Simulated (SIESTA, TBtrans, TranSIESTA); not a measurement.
# Transport through BN in line between two Pt chains, part 4 of 5

A study of how the conductance of BN in line between two Pt chains changes with the level of theory. The current runs along the third cell vector; the first and last atoms are layers of the leads.

SIESTA 5.4.2, TranSIESTA 5.4.2 and TBtrans 5.4.2; PBE, numerical atomic orbitals (DZP), PseudoDojo norm-conserving files converted to PSML; other levels are named step by step (the session's first sound run).

So far, transmission at the Fermi level: step 4 (T(E) at 0 V, case PBE, DZP) 1.92; step 6 (case basis SZ) 2.10; step 8 (case basis SZP) 1.86; step 10 (case energy shift 0.02 Ry) 1.92; step 12 (case basis TZP) 1.93.

### Step 14. The electrode run with other settings

This step: PBE, numerical atomic orbitals (DZP), PseudoDojo norm-conserving files converted to PSML; periodic bulk run (SIESTA 5.4.2).

System of this step: principal layer of the lead. The cell holds 4 atoms: 4 Pt. Its edges and angles: a = 9.000 Å, b = 9.000 Å, c = 9.600 Å, α = 90.0°, β = 90.0°, γ = 90.0°. Vacuum lies along a and b. The structure's axis is c.

ELEC.fdf

```
SystemLabel ELEC
NumberOfAtoms 4
NumberOfSpecies 3
%block ChemicalSpeciesLabel
  1 78 Pt
  2 5 B
  3 7 N
%endblock ChemicalSpeciesLabel
LatticeConstant 1.0 Ang
%block LatticeVectors
  9.000000 0.000000 0.000000
  0.000000 9.000000 0.000000
  0.000000 0.000000 9.600000
%endblock LatticeVectors
AtomicCoordinatesFormat Ang
%block AtomicCoordinatesAndAtomicSpecies
  4.500000 4.500000 1.200000 1
  4.500000 4.500000 3.600000 1
  4.500000 4.500000 6.000000 1
  4.500000 4.500000 8.400000 1
%endblock AtomicCoordinatesAndAtomicSpecies
XC.Functional GGA
XC.Authors PBE
PAO.BasisSize DZP
PAO.EnergyShift 0.01 Ry
PAO.SplitNorm 0.15
Mesh.Cutoff 150 Ry
ElectronicTemperature 100 K
Spin non-polarized
MaxSCFIterations 200
SCF.MustConverge true
SCF.DM.Tolerance 0.0001
SCF.H.Tolerance 0.001 eV
SCF.Mixer.Method Pulay
SCF.Mixer.Weight 0.1
SCF.Mixer.History 10
WriteMullikenPop 1
%block kgrid.MonkhorstPack
  1 0 0 0.0
  0 1 0 0.0
  0 0 32 0.0
%endblock kgrid.MonkhorstPack
Diag.ParallelOverK true
TS.HS.Save true
```

Run with:

```sh
> OMP_NUM_THREADS=1 mpirun -n 2 siesta ELEC.fdf > dzp.v0.lead.out
```

Output:

```text
[set-up: chosen lines alone; mixer, timer, moment and ruler lines and repeats of a warning are left out throughout]
                           *  WELCOME TO SIESTA  *
reinit: Reading from file ELEC.fdf
reinit: System Label: ELEC
Semicore shell(s) with  8 electrons included in the valence for Pt
%block PAO.Basis                 # Define Basis set
# WARNING: This information might be incomplete!
Pt                    5                    # Species label, number of l-shells
 n=5   0   1                         # n, l, Nzeta
   2.496
   1.000
 n=6   0   2                         # n, l, Nzeta
   6.393      4.658
   1.000      1.000
 n=5   1   1                         # n, l, Nzeta
   2.949
   1.000
 n=6   1   1                         # n, l, Nzeta
   6.393
   1.000
 n=5   2   2                         # n, l, Nzeta
   4.859      3.270
   1.000      1.000
B                     2                    # Species label, number of l-shells
 n=2   0   2                         # n, l, Nzeta
   5.254      3.670
   1.000      1.000
 n=2   1   2 P   1                   # n, l, Nzeta, Polarization, NzetaPol
   6.393      4.475
   1.000      1.000
N                     2                    # Species label, number of l-shells
 n=2   0   2                         # n, l, Nzeta
   3.944      2.617
   1.000      1.000
 n=2   1   2 P   1                   # n, l, Nzeta, Polarization, NzetaPol
   4.781      3.167
   1.000      1.000
%endblock PAO.Basis
siesta: System type = chain
initatomlists: Number of atoms, orbitals, and projectors:      4    76   128
redata: Spin configuration                          = none
redata: Mesh Cutoff                                 =   150.0000 Ry
redata: Max. number of SCF Iter                     =      200
Total number of electrons:    72.000000
siesta: k-grid: Number of k-points = 17
Attempting to read DM from file... Failed...
InitMesh: MESH = 72 x 72 x 72 = 373248
InitMesh: Mesh cutoff (required, used) =   150.000   155.462 Ry
[...]
iscf     Eharris(eV)        E_KS(eV)     FreeEng(eV)     dDmax    Ef(eV) dHmax(eV)
   scf:    1   -14132.494499   -14176.186408   -14176.187246  1.682204 -1.590902 17.317861
   scf:    2   -14193.491888   -14185.307025   -14185.309080  0.408460 -2.483092 12.530359
   scf:    3   -14199.347248   -14195.304499   -14195.305988  0.934250 -5.053125  0.582305
   scf:    4   -14195.120439   -14195.251933   -14195.254301  0.094255 -5.366836  1.091999
   scf:    5   -14195.368207   -14195.327765   -14195.329106  0.058659 -5.153743  0.109151
   scf:    6   -14195.327549   -14195.327658   -14195.328980  0.000534 -5.155183  0.116779
   scf:    7   -14195.328848   -14195.328478   -14195.330034  0.007745 -5.134646  0.023675
   scf:    8   -14195.328476   -14195.328486   -14195.330072  0.001354 -5.131490  0.004631
mix: Pulay -- inversion failed, > SVD [rank/size] 5 / 7
   scf:    9   -14195.328455   -14195.328472   -14195.330072  0.000664 -5.129991  0.004777
   scf:   10   -14195.328480   -14195.328476   -14195.330073  0.000154 -5.130393  0.002814
   scf:   11   -14195.328476   -14195.328476   -14195.330073  0.000006 -5.130442  0.002793
   scf:   12   -14195.328487   -14195.328482   -14195.330073  0.000281 -5.131168  0.000768
   scf:   13   -14195.328479   -14195.328480   -14195.330073  0.000055 -5.131066  0.000272
SCF Convergence by DM+H criterion
max |DM_out - DM_in|         :     0.0000546473
max |H_out - H_in|      (eV) :     0.0002724594
SCF cycle converged after 13 iterations
[...]
siesta: E_KS(eV) =           -14195.3285
[...]
Max    0.000000    constrained
[...]
siesta: Final energy (eV):
siesta:  Band Struct. =   -2453.402126
siesta:       Kinetic =    4072.832342
siesta:       Hartree =   10333.671837
siesta:         Edftu =       0.000000
siesta:       Eso     =       0.000000
siesta:    Ext. field =       0.000000
siesta:         Exch. =   -2427.969568
siesta:         Corr. =    -151.189742
siesta:     Bulk bias =       0.000000
siesta:   Exch.-corr. =   -2579.159310
siesta:  Ion-electron =  -25350.242567
siesta:       Ion-ion =    -672.430782
siesta:       Ekinion =       0.000000
siesta: D3 dispersion =       0.000000
siesta:         Total =  -14195.328480
siesta:         Fermi =      -5.131066
[...]
WARNING: BASIS_ENTHALPY and BASIS_HARRIS_ENTHALPY files are deprecated. They will be removed in future releases.
[...]
Mulliken Atomic Populations:
Atom #   charge [q] valence [e]  Species
     1     0.000000   18.000000  Pt
     2    -0.000000   18.000000  Pt
     3     0.000000   18.000000  Pt
     4    -0.000000   18.000000  Pt
--------------------
 Total     0.000000
[...]
Job completed
Job completed
```

The job ended after 4.5 s (2 MPI ranks of Arm Neoverse V2, shared host; peak memory 0.38 GiB).

The run finished with changed settings (mesh = 150 and temperature = 100); it serves as a test.

### Step 15. The junction at zero bias

This step: PBE, numerical atomic orbitals (DZP), PseudoDojo norm-conserving files converted to PSML; open system by non-equilibrium Green functions (TranSIESTA 5.4.2).

System of this step: BN in line between two Pt chains. The cell holds 14 atoms: 12 Pt, 1 B and 1 N. Its edges and angles: a = 9.000 Å, b = 9.000 Å, c = 31.425 Å, α = 90.0°, β = 90.0°, γ = 90.0°. Regions: left electrode layer, 4 atoms (4 Pt); scattering region, 6 atoms (4 Pt, 1 B and 1 N); right electrode layer, 4 atoms (4 Pt). Vacuum lies along a and b. The structure's axis is c.

Changed here: mesh cutoff 150 Ry, temperature 100 K. The real-space mesh must resolve the hardest pseudopotential. The electrode was run again at this level first.

DEV.fdf

```
SystemLabel DEV
NumberOfAtoms 14
NumberOfSpecies 3
%block ChemicalSpeciesLabel
  1 78 Pt
  2 5 B
  3 7 N
%endblock ChemicalSpeciesLabel
LatticeConstant 1.0 Ang
%block LatticeVectors
  9.000000 0.000000 0.000000
  0.000000 9.000000 0.000000
  0.000000 0.000000 31.425000
%endblock LatticeVectors
AtomicCoordinatesFormat Ang
%block AtomicCoordinatesAndAtomicSpecies
  4.500000 4.500000 1.200000 1
  4.500000 4.500000 3.600000 1
  4.500000 4.500000 6.000000 1
  4.500000 4.500000 8.400000 1
  4.500000 4.500000 10.800000 1
  4.500000 4.500000 13.200000 1
  4.500000 4.500000 15.153400 2
  4.500000 4.500000 16.433400 3
  4.500000 4.500000 18.225000 1
  4.500000 4.500000 20.625000 1
  4.500000 4.500000 23.025000 1
  4.500000 4.500000 25.425000 1
  4.500000 4.500000 27.825000 1
  4.500000 4.500000 30.225000 1
%endblock AtomicCoordinatesAndAtomicSpecies
XC.Functional GGA
XC.Authors PBE
PAO.BasisSize DZP
PAO.EnergyShift 0.01 Ry
PAO.SplitNorm 0.15
Mesh.Cutoff 150 Ry
ElectronicTemperature 100 K
Spin non-polarized
MaxSCFIterations 200
SCF.MustConverge true
SCF.DM.Tolerance 0.002
SCF.H.Tolerance 0.03 eV
TS.SCF.DM.Tolerance 0.0001
TS.SCF.H.Tolerance 2.205e-04 Ry
SCF.Mixer.Method Pulay
SCF.Mixer.Weight 0.1
SCF.Mixer.History 10
WriteMullikenPop 1
%block kgrid.MonkhorstPack
  1 0 0 0.0
  0 1 0 0.0
  0 0 5 0.0
%endblock kgrid.MonkhorstPack
%block TS.Elecs
  Left
  Right
%endblock TS.Elecs
%block TS.Elec.Left
  HS ELEC.TSHS
  chemical-potential Left
  semi-inf-direction -A3
  electrode-position 1
  bulk true
  Eta 0.0001 eV
  Out-of-core true
  tbt.Out-of-core false
%endblock TS.Elec.Left
%block TS.Elec.Right
  HS ELEC.TSHS
  chemical-potential Right
  semi-inf-direction +A3
  electrode-position end -1
  bulk true
  Eta 0.0001 eV
  Out-of-core true
  tbt.Out-of-core false
%endblock TS.Elec.Right
%block TS.ChemPots
  Left
  Right
%endblock TS.ChemPots
%block TS.ChemPot.Left
  mu V/2
  contour.eq
    begin
      C-Left
      T-Left
    end
%endblock TS.ChemPot.Left
%block TS.Contour.C-Left
  part circle
  from -120.0 eV + V/2 to -10 kT + V/2
  points 40
  method g-legendre
%endblock TS.Contour.C-Left
%block TS.Contour.T-Left
  part tail
  from prev to inf
  points 10
  method g-fermi
%endblock TS.Contour.T-Left
%block TS.ChemPot.Right
  mu -V/2
  contour.eq
    begin
      C-Right
      T-Right
    end
%endblock TS.ChemPot.Right
%block TS.Contour.C-Right
  part circle
  from -120.0 eV - V/2 to -10 kT - V/2
  points 40
  method g-legendre
%endblock TS.Contour.C-Right
%block TS.Contour.T-Right
  part tail
  from prev to inf
  points 10
  method g-fermi
%endblock TS.Contour.T-Right
TS.Elecs.Neglect.Principal true
TS.Contours.Eq.Pole 2.5 eV
%block TS.Contours.nEq
  neq
%endblock TS.Contours.nEq
%block TS.Contour.nEq.neq
  part line
  from -|V|/2 - 5 kT to |V|/2 + 5 kT
  delta 0.02 eV
  method mid-rule
%endblock TS.Contour.nEq.neq
SaveElectrostaticPotential true
DM.UseSaveDM true
SolutionMethod transiesta
TS.Voltage 0 eV
TS.SCF.dQ.Converge false
TS.Contours.nEq.Eta 0.005 eV
```

Run with:

```sh
> OMP_NUM_THREADS=1 mpirun -n 2 siesta DEV.fdf > dzp.v0.scf0.out
```

Output:

```text
[set-up: chosen lines alone; mixer, timer, moment and ruler lines and repeats of a warning are left out throughout]
                           *  WELCOME TO SIESTA  *
reinit: Reading from file DEV.fdf
reinit: System Label: DEV
Semicore shell(s) with  8 electrons included in the valence for Pt
# WARNING: This information might be incomplete!
siesta: System type = chain
initatomlists: Number of atoms, orbitals, and projectors:     14   254   400
redata: Spin configuration                          = none
redata: Mesh Cutoff                                 =   150.0000 Ry
redata: Max. number of SCF Iter                     =      200
Total number of electrons:   224.000000
siesta: k-grid: Number of k-points = 3
ts: Voltage                                         =    0.0000 Volts
ts: Electronic temperature                          =  100.000000 K
ts: Solution method                                 =    BTD
ts:           >> Electrodes <<
ts: >> Left
ts:   Semi-infinite direction for electrode         = negative wrt. E3
ts:   Chemical shift                                =    0.000000 eV
ts:   Electronic temperature                        =  100.000000 K
ts:   Bulk H, S in electrode region                 =    T
ts: >> Right
ts:   Semi-infinite direction for electrode         = positive wrt. E3
ts:   Chemical shift                                =    0.000000 eV
ts:   Electronic temperature                        =  100.000000 K
ts:   Bulk H, S in electrode region                 =    T
ts:            >> Residual contour <<
ts:    Number of poles                              =   47
ts:          >> Equilibrium contour <<
 Left principal cell is perfect!
 Right principal cell is perfect!
Attempting to read DM, EDM from TSDE file... Failed...
Attempting to read DM from file... Failed...
transiesta: Initialization run using siesta
InitMesh: MESH = 72 x 72 x 240 = 1244160
InitMesh: Mesh cutoff (required, used) =   150.000   161.203 Ry
[...]
iscf     Eharris(eV)        E_KS(eV)     FreeEng(eV)     dDmax    Ef(eV) dHmax(eV)
   scf:    1   -42581.703603   -42832.858064   -42832.859275  1.915299 -1.748094 41.508077
   scf:    2   -41293.413712   -42419.260735   -42419.284659  2.547863 -1.380018163.231197
   scf:    3   -42915.230889   -42911.146961   -42911.147045  2.209381 -2.585642 24.385910
   scf:    4   -42014.442607   -42632.320193   -42632.329854  2.162848 -3.081752127.914154
   scf:    5   -42935.207332   -42885.732730   -42885.737026  1.848282 -4.013701 49.542158
   scf:    6   -42925.821851   -42911.201282   -42911.221214  0.351964 -4.267838 42.660623
   scf:    7   -42920.439441   -42941.859425   -42941.868369  0.635584 -5.005566  9.996790
   scf:    8   -42944.740864   -42945.394278   -42945.400626  0.216576 -5.112362  4.973894
   scf:    9   -42944.370196   -42945.823469   -42945.833111  0.124648 -5.130731  3.642060
   scf:   10   -42945.672462   -42946.135902   -42946.143005  0.071844 -5.117872  1.702680
   scf:   11   -42946.109660   -42946.217442   -42946.225613  0.043849 -5.133380  1.397533
   scf:   12   -42946.078522   -42946.217546   -42946.226810  0.068262 -5.130880  1.652992
   scf:   13   -42946.294759   -42946.273207   -42946.282120  0.027251 -5.136533  0.578566
   scf:   14   -42946.264726   -42946.281860   -42946.290817  0.014090 -5.144125  0.274361
   scf:   15   -42946.284553   -42946.288288   -42946.297642  0.017988 -5.146328  0.135482
   scf:   16   -42946.286684   -42946.289205   -42946.298611  0.009051 -5.152217  0.138753
   scf:   17   -42946.289978   -42946.290011   -42946.299472  0.005463 -5.153565  0.057343
   scf:   18   -42946.290308   -42946.290218   -42946.299685  0.001170 -5.154520  0.041966
   scf:   19   -42946.290672   -42946.290476   -42946.299888  0.001726 -5.155648  0.023188
SCF Convergence by DM+H criterion
max |DM_out - DM_in|         :     0.0017255605
max |H_out - H_in|      (eV) :     0.0231879019
SCF cycle converged after 19 iterations
[...]
*  WELCOME TO TRANSIESTA  *
[...]
transiesta: Charge distribution, target =    224.00000
Total charge                  [Q]  :    224.00000
Device                        [D]  :     79.27000
Left                          [E1] :    71.23831
Left                 / device [C1] :     0.75925
Right                         [E2] :    71.24320
Right                / device [C2] :     0.74341
Other                         [O]  :      0.74584
Excess charge                [dQ]  : -2.27374E-13
ts-q:         D        E1        C1        E2        C2         dQ
ts-q:    79.218    71.238     0.764    71.243     0.764 -0.267E-01
[...]
iscf     Eharris(eV)        E_KS(eV)     FreeEng(eV)     dDmax    Ef(eV) dHmax(eV)
ts-scf:    1   -52819.312613   -52818.774667   -52818.774667  0.050712 -5.155648  0.834136
ts-q:    79.547    71.238     0.765    71.243     0.754  0.293E+00
ts-scf:    2   -52821.037838   -52820.191970   -52820.191970  0.066521 -5.155648  3.122378
ts-q:    79.272    71.238     0.764    71.243     0.753  0.161E-01
ts-scf:    3   -52816.948073   -52818.656151   -52818.656151  0.052504 -5.155648  0.349311
ts-q:    79.298    71.238     0.764    71.243     0.752  0.416E-01
ts-scf:    4   -52818.851203   -52818.760437   -52818.760437  0.010702 -5.155648  0.222268
ts-q:    79.276    71.238     0.763    71.243     0.747  0.141E-01
ts-scf:    5   -52817.926005   -52818.343111   -52818.343111  0.006209 -5.155648  0.058877
ts-q:    79.274    71.238     0.763    71.243     0.745  0.903E-02
ts-scf:    6   -52818.060424   -52818.201747   -52818.201747  0.003374 -5.155648  0.027808
ts-q:    79.273    71.238     0.763    71.243     0.745  0.765E-02
ts-scf:    7   -52818.169392   -52818.185541   -52818.185541  0.001036 -5.155648  0.027272
ts-q:    79.274    71.238     0.762    71.243     0.745  0.851E-02
ts-scf:    8   -52818.242313   -52818.213962   -52818.213962  0.001838 -5.155648  0.011011
ts-q:    79.273    71.238     0.762    71.243     0.745  0.719E-02
ts-scf:    9   -52818.228129   -52818.221016   -52818.221016  0.000982 -5.155648  0.005190
ts-q:    79.273    71.238     0.762    71.243     0.745  0.795E-02
ts-scf:   10   -52818.264679   -52818.242867   -52818.242867  0.000621 -5.155648  0.007521
ts-q:    79.273    71.238     0.762    71.243     0.745  0.716E-02
ts-scf:   11   -52818.217373   -52818.230102   -52818.230102  0.000235 -5.155648  0.001841
ts-q:    79.273    71.238     0.762    71.243     0.745  0.735E-02
ts-scf:   12   -52818.237262   -52818.233687   -52818.233687  0.000099 -5.155648  0.000827
SCF Convergence by DM+H criterion
max |DM_out - DM_in|         :     0.0000991693
max |H_out - H_in|      (eV) :     0.0008269614
     Q(TS) - Q(dev)          :     0.0073492776
SCF cycle converged after 12 iterations
[...]
siesta: E_KS(eV) =           -42946.3167
[...]
Max    4.004219    constrained
[...]
Max    4.004219    constrained
[...]
transiesta: Charge distribution, target =    224.00000
Total charge                  [Q]  :    224.00735
Device                        [D]  :     79.27287
Left                          [E1] :    71.23831
Left                 / device [C1] :     0.76223
Right                         [E2] :    71.24320
Right                / device [C2] :     0.74490
Other                         [O]  :      0.74584
Excess charge                [dQ]  :  7.34928E-03
[...]
siesta: Final energy (eV):
siesta:  Band Struct. =   -7464.022512
siesta:       Kinetic =   12458.705596
siesta:       Hartree =   31600.668784
siesta:         Edftu =       0.000000
siesta:       Eso     =       0.000000
siesta:    Ext. field =       0.000000
siesta:         Exch. =   -7388.845942
siesta:         Corr. =    -462.664560
siesta:     Bulk bias =       0.000000
siesta:   Exch.-corr. =   -7851.510502
siesta:  Ion-electron =  -77465.832492
siesta:       Ion-ion =   -1688.348058
siesta:       Ekinion =       0.000000
siesta: D3 dispersion =       0.000000
siesta:         Total =  -42946.316672
ts:         E-dN  =       0.000000
ts:     Band Stru =   -2563.926937
ts:       Kinetic =    4316.880651
ts:      Ion-elec =  -79195.924562
ts:         Total =  -52818.233687
siesta:         Fermi =      -5.155648
siesta: Atomic forces (eV/Ang):
siesta:      1    0.000000    0.000000    0.107410
siesta:      2   -0.000000    0.000000    0.111936
siesta:      3    0.000000    0.000000    0.086163
siesta:      4   -0.000000    0.000000   -0.275171
siesta:      5   -0.000000   -0.000000   -0.909394
siesta:      6    0.000000   -0.000000    1.096238
siesta:      7    0.000000    0.000000   -4.004219
siesta:      8   -0.000000    0.000000    2.173585
siesta:      9    0.000000    0.000000    1.918640
siesta:     10    0.000000    0.000000    0.205370
siesta:     11    0.000000   -0.000000   -0.285727
siesta:     12   -0.000000   -0.000000   -0.045169
siesta:     13    0.000000    0.000000    0.002133
siesta:     14   -0.000000    0.000000   -0.149868
siesta: ----------------------------------------
siesta:    Tot   -0.000000    0.000000    0.031927
[...]
WARNING: BASIS_ENTHALPY and BASIS_HARRIS_ENTHALPY files are deprecated. They will be removed in future releases.
[...]
Mulliken Atomic Populations:
Atom #   charge [q] valence [e]  Species
     1    -0.007016   18.007016  Pt
     2     0.009830   17.990170  Pt
     3    -0.007771   18.007771  Pt
     4     0.012612   17.987388  Pt
     5     0.019577   17.980423  Pt
     6     0.149627   17.850373  Pt
     7    -0.526291    3.526291  B
     8     0.112483    4.887517  N
     9     0.263707   17.736293  Pt
    10    -0.045541   18.045541  Pt
    11     0.005560   17.994440  Pt
    12    -0.006091   18.006091  Pt
    13     0.010187   17.989813  Pt
    14     0.001777   17.998223  Pt
--------------------
 Total    -0.007349
[...]
dhscf: Vacuum level (max, mean) =    0.477545    0.241197 eV
[...]
Job completed
Job completed
```

Elapsed: 20 s, on 2 MPI ranks; peak memory 0.53 GiB.

The run finished with changed settings (mesh = 150 and temperature = 100); it serves as a test.

The two runs compared:

```
                            quantity  this run  sound run  difference
excess charge of the open region (e)   0.00735    0.00506     0.00229
```

(Continued in part 5 of 5.)

[Logs are printed without paths, hosts, clocks, repeated set-up lines and the standing remarks that a program may print on its own settings, such as how far it seeks lower states.]

[Hosts, paths, dates, database ids (printed as entryN), source tags and the programs' standing remarks are cut or masked in the printed files.]

[The hand estimate by Mott's formula is printed only where it lies within 25 % of the full integral.]
